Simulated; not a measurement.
# Quasiparticle gap of SnO2 (2H monolayer), part 2 of 2

Aim: the quasiparticle gap of SnO2 (2H monolayer), starting from PBEsol.

PBEsol, then G0W0 on it, plane waves, PAW. Known limits of the many-body steps: not at the basis limit; coarse mesh for a sheet; no spin-orbit coupling.

So far. Step 3 (Bands along the symmetry lines): The gap is indirect, with the least direct gap 0.73 eV higher.

**4. G0W0 on the 6×6×1 mesh**

Now the one-shot GW correction: screening in the RPA, then the self-energy of the levels asked for. This step takes PAW set soft_1 files.

This step: G0W0 on PBEsol, plane waves, PAW; PAW set soft_1.

The input, input.yaml:

```yaml
crystal:
  lattice:
    - [3.0633657874, 0.0, 0.0]
    - [-1.5316828937, 2.652952593, 0.0]
    - [0.0, 0.0, 28.1]
  atoms:
    - { symbol: Sn, position: [0.3333333333, 0.6666666667, 0.5] }
    - { symbol: O, position: [0.6666666667, 0.3333333333, 0.5434533073] }
    - { symbol: O, position: [0.6666666667, 0.3333333333, 0.4565466927] }
  periodic: [true, true, false]
kpoints:
  mp_grid: { grid: [6, 6, 1] }
hamiltonian:
  xc: pbesol
  pseudopotentials: { kind: paw, paw: { folder: soft_1 }, xc_functional: pbe }
scf:
  occupations: { method: fixed }
  convergence: { dr2_threshold: 1.0e-10 }
gw:
  n_empty_bands: 442
  ecut_chi: 90.0
  qp_bands: [v2, c2]
  qp_kpoints: band_edges
  screening: { model: contour_deformation }
```

On the command line:

```sh
$ dft run input.yaml --threads 8 --pin off --max-ram 17510MiB --backend cpu --events-out ev --progress --plain --runs-dir out
```

Numbers of over 12 decimals in the logs are rounded to 6 here.

Output:

```text
[...]
Crystal: 3 atoms, lattice volume = 228.368 Å³
Basis set: ecut = 420 eV, 4437 PW (Γ)
Bands: 17, of which v1, the nominal top of the filled ones, is band 13 counted from 1 (12 counted from 0)
Symmetry: 12 space group operations
[...]
k-points: 7 of 36 (time reversal used)
[...]
SCF iter   1: F=—  HF=-7072.194421 eV  |F-HF|=—  |Δ(HF+E_count)|=         —  Δρ=5.88e-2  dr2=9.62e0  ethr=3.10e-3  ⟨swp⟩=7.1  Hψ=693  notcnv=0  defer=14
[...]
SCF iter  10: F=-7069.608111 eV  HF=-7069.608111 eV  |F-HF|=4.91e-11  |Δ(HF+E_count)|=  8.74e-10  Δρ=1.32e-7  dr2=3.65e-11  ethr=1.00e-12  ⟨swp⟩=12.4  Hψ=894  notcnv=0
SCF 1 converged in 10 iterations: F = -7069.608111 eV  dr2 = 3.65e-11
[...]
WARN: eigensolver did not converge (k=6): 2 band(s) unlocked after 6 eigensolves, warm-restarted (20 sweeps on the last) at ethr=1.02e-11 eV (storage-precision floor; scheduled 1.00e-12 eV) (lowest unlocked band 458, counted from 0; max residual 2.65e-4 eV among the unlocked bands, 2.65e-4 eV over every band; other slots of this pass that fall short are told together in one closing line; warning suppressed until the next SCF loop or pass starts)
G₀W₀ screening: q 1/7
[... further progress lines ...]
SCF converged after 10 iterations
Free energy (F): -7069.608111 eV
[...]
Internal energy: -7069.608111 eV  (E = F + TS)
E sigma→0 (E₀):  -7069.608111 eV
Fermi energy:    -8.508514 eV
[...]
--- Band table (eV; the first three rows and the last of 7) ---
  k-point 0: bands = [... 9 lower, -9.8868, -9.3308, -9.3308, -9.2342, -7.8173, -2.6898, -0.2674, -0.0614]
  k-point 1: bands = [... 9 lower, -10.2735, -10.2516, -9.3744, -9.0726, -6.5788, -1.4868, -0.0448, 0.3788]
  k-point 2: bands = [... 9 lower, -11.6996, -10.9351, -9.4596, -8.7465, -5.2440, -2.7528, 0.4127, 1.8748]
  k-point 6: bands = [... 9 lower, -11.9016, -11.6016, -10.5024, -8.5085, -3.6554, -3.5773, 1.4839, 2.0886]
--- G₀W₀: contour deformation, 7 samples at zero and on the imaginary axis and 3 off it, 36 q-points, 442 empty bands' worth ---
  eigenvalues of the whole cell's RPA ε∞ on this k-mesh (on a slab, of 1 + 4πα/V) = 1.1174, 1.9239, 1.9239; static W/v taken at q = 0 is 0.675404
  band pass: the eigensolver left bands unlocked in 1 slot; of largest residual, k=6: 1 band unlocked, the lowest band 459 (counted from 1), max residual 2.18e-4 eV over all its bands; `*` marks the rows of those k-points, and any row can be off: every row's sums read bands of every k-point
  gw.qp_kpoints: band_edges: 7 of 7 stored k-points solved, in 1 pass; an edge of the gap read off the rows below is read off those points alone
  `?` marks the rows in doubt; gw_qp.tsv's column doubts and the gw_qp event give each row's grounds
    ik  band        ε_KS         Σx   Σc(E_QP)       V_xc       Z   E_QP_lin       E_QP  E_QP is
     0    12     -9.3308   -25.6826     4.0828   -20.9151  0.7045   -10.0339   -10.0156  root
     0    13     -9.2342   -25.1374     4.8653   -19.4596  0.6872   -10.0798   -10.0467  root
     0    14     -7.8173   -14.2270    -1.8448   -17.1132  0.7445    -6.7449    -6.7758  root
     0    15     -2.6898    -8.3695    -3.8134   -13.2283  0.7992    -1.6150    -1.6443  root
     1    12     -9.3744   -25.7363     4.1045   -20.9359  0.7047   -10.0898   -10.0703  root
     1    13     -9.0726   -25.3725     4.8440   -19.7213  0.6885    -9.9108    -9.8798  root
     1    14     -6.5788   -15.1544    -2.2493   -18.5953  0.7432    -5.3274    -5.3872  root
     1    15     -1.4868    -8.9260    -3.9400   -13.9888  0.7906    -0.3024    -0.3640  root
     2    12     -9.4596   -25.8341     4.1411   -20.9781  0.7041   -10.1959   -10.1745  root
     2    13     -8.7465   -25.9609     4.8107   -20.3669  0.6918    -9.5570    -9.5298  root
     2    14     -5.2440   -14.3502    -3.1517   -18.8147  0.7455    -3.8386    -3.9312  root
     2    15     -2.7528   -10.8410    -4.2996   -16.4183  0.7570    -1.3860    -1.4752  root
     3    12     -9.5011   -25.8775     4.1548   -20.9989  0.7040   -10.2470   -10.2251  root
     3    13     -8.5769   -26.2781     4.7918   -20.7185  0.6932    -9.3702    -9.3447  root
     3    14     -4.5717   -12.6169    -3.7515   -17.6711  0.7692    -3.1774    -3.2690  root
     3    15     -4.0224   -12.8841    -3.6321   -17.8374  0.7476    -2.6040    -2.7012  root
     4    12     -9.6138   -25.5870     4.1752   -20.6825  0.7027   -10.3668   -10.3431  root
     4    13     -8.8232   -25.8370     4.8093   -20.2391  0.6914    -9.6401    -9.6119  root
     4    14     -5.3725   -15.1747    -2.9328   -19.4353  0.7371    -3.9477    -4.0448  root
     4    15     -1.7235   -10.9249    -4.6620   -16.8970  0.7497    -0.2976    -0.4134  root ?
     5    12     -9.9355   -25.3639     4.2235   -20.3737  0.6992   -10.7285   -10.7022  root
     5    13     -8.5823   -26.2828     4.7992   -20.7140  0.6932    -9.3776    -9.3519  root
     5    14     -4.3433   -14.3836    -3.5306   -19.3111  0.7431    -2.8266    -2.9464  root ?
     5    15     -3.2954   -12.4026    -4.0337   -17.7767  0.7528    -1.8448    -1.9551  root ?
     6    12    -10.5024   -24.8897     4.3360   -19.7317  0.7060   -11.3693   -11.3244  root *
     6    13     -8.5085   -26.4270     4.8016   -20.8618  0.6936    -9.2970    -9.2721  root *
     6    14     -3.6554   -12.0263    -3.7674   -17.0836  0.7511    -2.2738    -2.3654  root *
     6    15     -3.5773   -15.3186    -3.9555   -20.8137  0.7392    -1.8690    -2.0377  root * ?
```

Run time: 1.8 min. Hardware: 8 threads of Arm Neoverse V2, shared host; peak memory 5.5 GiB.

Numbers from this step:

- bands summed: 455
- plane waves in the screening matrix: 457
- q-points in the mesh: 36
- G0W0 gap on the mesh: 2.496 eV
- k of the valence top: 0.3333, 0.3333, 0
- k of the conduction bottom: 0, 0, 0
- starting gap on the mesh: 0.6913 eV
- Z at the valence top: 0.6936
- Z at the conduction bottom: 0.7445
- least direct G0W0 gap on the computed points: 3.240 eV

The gap on the mesh goes from 0.69 eV to 2.50 eV, a correction of +1.80 eV. Between the two edge states, bare exchange in place of the xc potential would open the gap by 8.45 eV, and correlation takes back 6.65 eV.

Limits: finite bands, cutoff and mesh; coarse mesh for a sheet; no spin-orbit coupling. v1 is the top filled band, c1 the lowest empty one. Levels before and after the correction, in eV, zero at the valence-band top of each column:

```tsv
	conduction bottom	valence top
Kohn-Sham	0.69	0.00
G0W0	2.50	0.00
```

```tsv
	level	occupation	energy (eV)
Kohn-Sham	Γ v2	2	-0.822
Kohn-Sham	Γ v1	2	-0.726
Kohn-Sham	Γ c1	0	0.691
Kohn-Sham	Γ c2	0	5.819
Kohn-Sham	(0.333 0.333 0) v2	2	-1.994
Kohn-Sham	(0.333 0.333 0) v1	2	0.000
Kohn-Sham	(0.333 0.333 0) c1	0	4.853
Kohn-Sham	(0.333 0.333 0) c2	0	4.931
G0W0	Γ v2	2	-0.743
G0W0	Γ v1	2	-0.775
G0W0	Γ c1	0	2.496
G0W0	Γ c2	0	7.628
G0W0	(0.333 0.333 0) v2	2	-2.052
G0W0	(0.333 0.333 0) v1	2	0.000
G0W0	(0.333 0.333 0) c1	0	6.907
G0W0	(0.333 0.333 0) c2	0	7.234
```

How the two edges are built up, in eV (the quasiparticle level is the starting level plus Σx plus Σc less Vxc):

```tsv
run	edge	start	Σx	Σc	Vxc	Z	QP
G0W0	valence top	-8.51	-26.43	4.80	-20.86	0.69	-9.27
G0W0	conduction bottom	-7.82	-14.23	-1.84	-17.11	0.74	-6.78
```

**5. Spin-orbit coupling**

Spin-orbit coupling can split or shift the edges; a non-collinear run measures by how much.

This step: DFT, PBEsol with spin-orbit coupling, plane waves, PAW; PAW set soft_1.

The input, input.yaml:

```yaml
crystal:
  lattice:
    - [3.0633657874, 0.0, 0.0]
    - [-1.5316828937, 2.652952593, 0.0]
    - [0.0, 0.0, 28.1]
  atoms:
    - { symbol: Sn, position: [0.3333333333, 0.6666666667, 0.5] }
    - { symbol: O, position: [0.6666666667, 0.3333333333, 0.5434533073] }
    - { symbol: O, position: [0.6666666667, 0.3333333333, 0.4565466927] }
  periodic: [true, true, false]
kpoints:
  mp_grid: { grid: [9, 9, 1] }
  band_path:
    path:
      - [0, 0, 0]
      - [0.5, 0, 0]
      - [0.3333333333333, 0.3333333333333, 0]
      - [0, 0, 0]
    npoints: 10
hamiltonian:
  xc: pbesol
  pseudopotentials: { kind: paw_fr, paw: { folder: soft_1 }, xc_functional: pbe }
scf:
  occupations: { method: fermi_dirac, width: 0.02 }
  n_extra_bands: 10
magnetization:
  noncollinear: true
  spin_orbit: true
output:
  eigenvalues: true
  forces: true
  stress: true
```

Output:

```text
[...]
non-collinear run that drives no moment, with spin-orbit: no starting moment large enough to seed its density (crystal.atoms[].spin), no starting occupations that ask for one, no magnetisation constraint and no magnetic field, so the semilocal B_xc is pinned to zero
Crystal: 3 atoms, lattice volume = 228.368 Å³
Basis set: ecut = 420 eV, 4437 PW (Γ), exchange–correlation on 48×48×384 points (8 copies of the dense FFT grid, shifted against one another)
Bands: 36, of which v1, the nominal top of the filled ones, is band 26 counted from 1 (25 counted from 0)
Symmetry: 12 space group operations + 12 with time reversal
[...]
k-points: 12 of 81 (time reversal used)
Projection manifold: j_resolved (fully-relativistic pseudo-atomic orbitals)
[...]
SCF iter   1: F=—  HF=-7074.268833 eV  |F-HF|=—  |Δ(HF+E_count)|=         —  Δρ=5.87e-2  dr2=9.61e0  dr2_m=0.00e0 (ungated)  ethr=3.10e-3  |M|=0.00e0 ∫|m|=0.00e0 μB  |m|>n=0.0e0 m-floor=0.0e0 τ_xc=0.0e0  β_m=0.30  ⟨swp⟩=19.1  Hψ=4408  notcnv=0
[...]
SCF iter   8: F=-7071.694602 eV  HF=-7071.694602 eV  |F-HF|=1.79e-9  |Δ(HF+E_count)|=   3.13e-8  Δρ=2.90e-6  dr2=1.06e-8  dr2_m=0.00e0 (ungated)  ethr=3.85e-10  |M|=0.00e0 ∫|m|=0.00e0 μB  |m|>n=0.0e0 m-floor=0.0e0 τ_xc=0.0e0  ⟨swp⟩=28.9  Hψ=4193  notcnv=0
SCF 1 converged in 8 iterations: F = -7071.694602 eV  dr2 = 1.06e-8
[...]
SCF converged after 8 iterations
Magnetization: |M| = 0.0000 μB,  M = (+0.0000, +0.0000, +0.0000) μB
Absolute magnetization: 0.0000 μB (∫|m|)
  site 0: m = (+0.0000, +0.0000, +0.0000) μB, |m| = 0.0000 μB  (R = 0.89 Å)
  site 1: m = (+0.0000, +0.0000, +0.0000) μB, |m| = 0.0000 μB  (R = 0.89 Å)
  site 2: m = (+0.0000, +0.0000, +0.0000) μB, |m| = 0.0000 μB  (R = 0.89 Å)
Free energy (F): -7071.694602 eV
[...]
Internal energy: -7071.694602 eV  (E = F + TS)
E sigma→0 (E₀):  -7071.694602 eV
Fermi energy:    -8.147174 eV
[...]
--- Forces (eV/Å), atoms counted from 1 ---
  atom   1  Sn    -0.00000000     0.00000000     0.00000000
  atom   2  O      0.00000000    -0.00000000    -0.00051270
  atom   3  O      0.00000000    -0.00000000     0.00051270
  max |Σ_I F_I| component: 3.70e-17 eV/Å
--- 2D stress c σ (N/m, compression-positive) ---
        0.007689       0.000000       0.000000
        0.000000       0.007689       0.000000
        0.000000       0.000000       0.000000
  P = ½ c Tr σ = 0.0077 N/m
--- Band table (eV; the first three rows and the last of 12) ---
  k-point 0: bands = [... 22 lower, -9.3183, -9.3183, -9.2356, -9.2356, -7.8146, -7.8146, -2.7206, -2.7206, ... 6 higher]
  k-point 1: bands = [... 22 lower, -9.3537, -9.3537, -9.1591, -9.1591, -7.1200, -7.1200, -2.1286, -2.1286, ... 6 higher]
  k-point 2: bands = [... 22 lower, -9.4051, -9.4051, -8.9704, -8.9704, -6.0618, -6.0618, -1.1446, -1.1446, ... 6 higher]
  k-point 11: bands = [... 22 lower, -10.5064, -10.4997, -8.5134, -8.5086, -3.7330, -3.5902, -3.5830, -3.5647, ... 6 higher]
  ° read free of the cell's end (the report's vacuum.weakly_bound_levels)
```

It took 9.7 s on 8 threads; peak memory 1.4 GiB.

Numbers from this step:

```
filled bands                    : 26
gap                             : 0.6940 eV
valence top at                  : K
conduction bottom at            : Γ
least direct gap                : 1.421 eV
cell height                     : 28.10 Å
thickness between outer atoms   : 2.442 Å
ionisation potential (top face) : 8.509 eV
electron affinity (top face)    : 7.815 eV
```

The gap is that of PBEsol.

With spin-orbit coupling the PBEsol gap goes from 0.692 eV to 0.694 eV, a change of +0.002 eV, read at the same corners and edge points and on the mesh. Added to the G0W0 gap, 2.496 eV, it gives 2.498 eV.

**6. What came out**

```
PBEsol gap                 : 0.69 eV, indirect
G0W0 gap on the mesh       : 2.50 eV, from k = (0.333, 0.333, 0.000) to k = Γ
with the spin-orbit change : 2.50 eV
GW settings                : 6×6×1 mesh, 442 empty bands, screening to 90 eV, PAW set soft_1 files
known limits               : not at the basis limit; coarse mesh for a sheet
```

What this shows: G0W0 changes the gap by +1.80 eV, from 0.69 eV to 2.50 eV on the mesh: the valence edge shifts by −0.76 eV and the conduction edge by +1.04 eV on the run's own scale; in a sheet such absolute shifts are far from their band limit. Z is 0.69 and 0.74 at the edges. The GW step took 1.8 min, about 61 times the 1.7 s of the PBEsol step. Bands and cutoff are finite, so the gap is not at the basis limit. The miss can reach some tenths of an eV and take either sign; the mesh is an error of its own. The mesh in the plane is coarse for a sheet; gap and any exciton binding can still move on denser ones.

[Paths, hosts, dates, memory and timing lines, banners, echoed tables and standing remarks are left out of the program output.]

[Logs are printed without paths, hosts, clocks, repeated set-up lines and the standing remarks that a program may print on its own settings, such as how far it seeks lower states.]

[Runs of the session that timed out or met a known fault of the program may be left out.]

[Cells called generated may have been cut or substituted from an entry of the Crystallography Open Database or the Materials Project.]

[Hosts, paths, dates, database ids (printed as entryN), source tags and the programs' standing remarks are cut or masked in the printed files.]
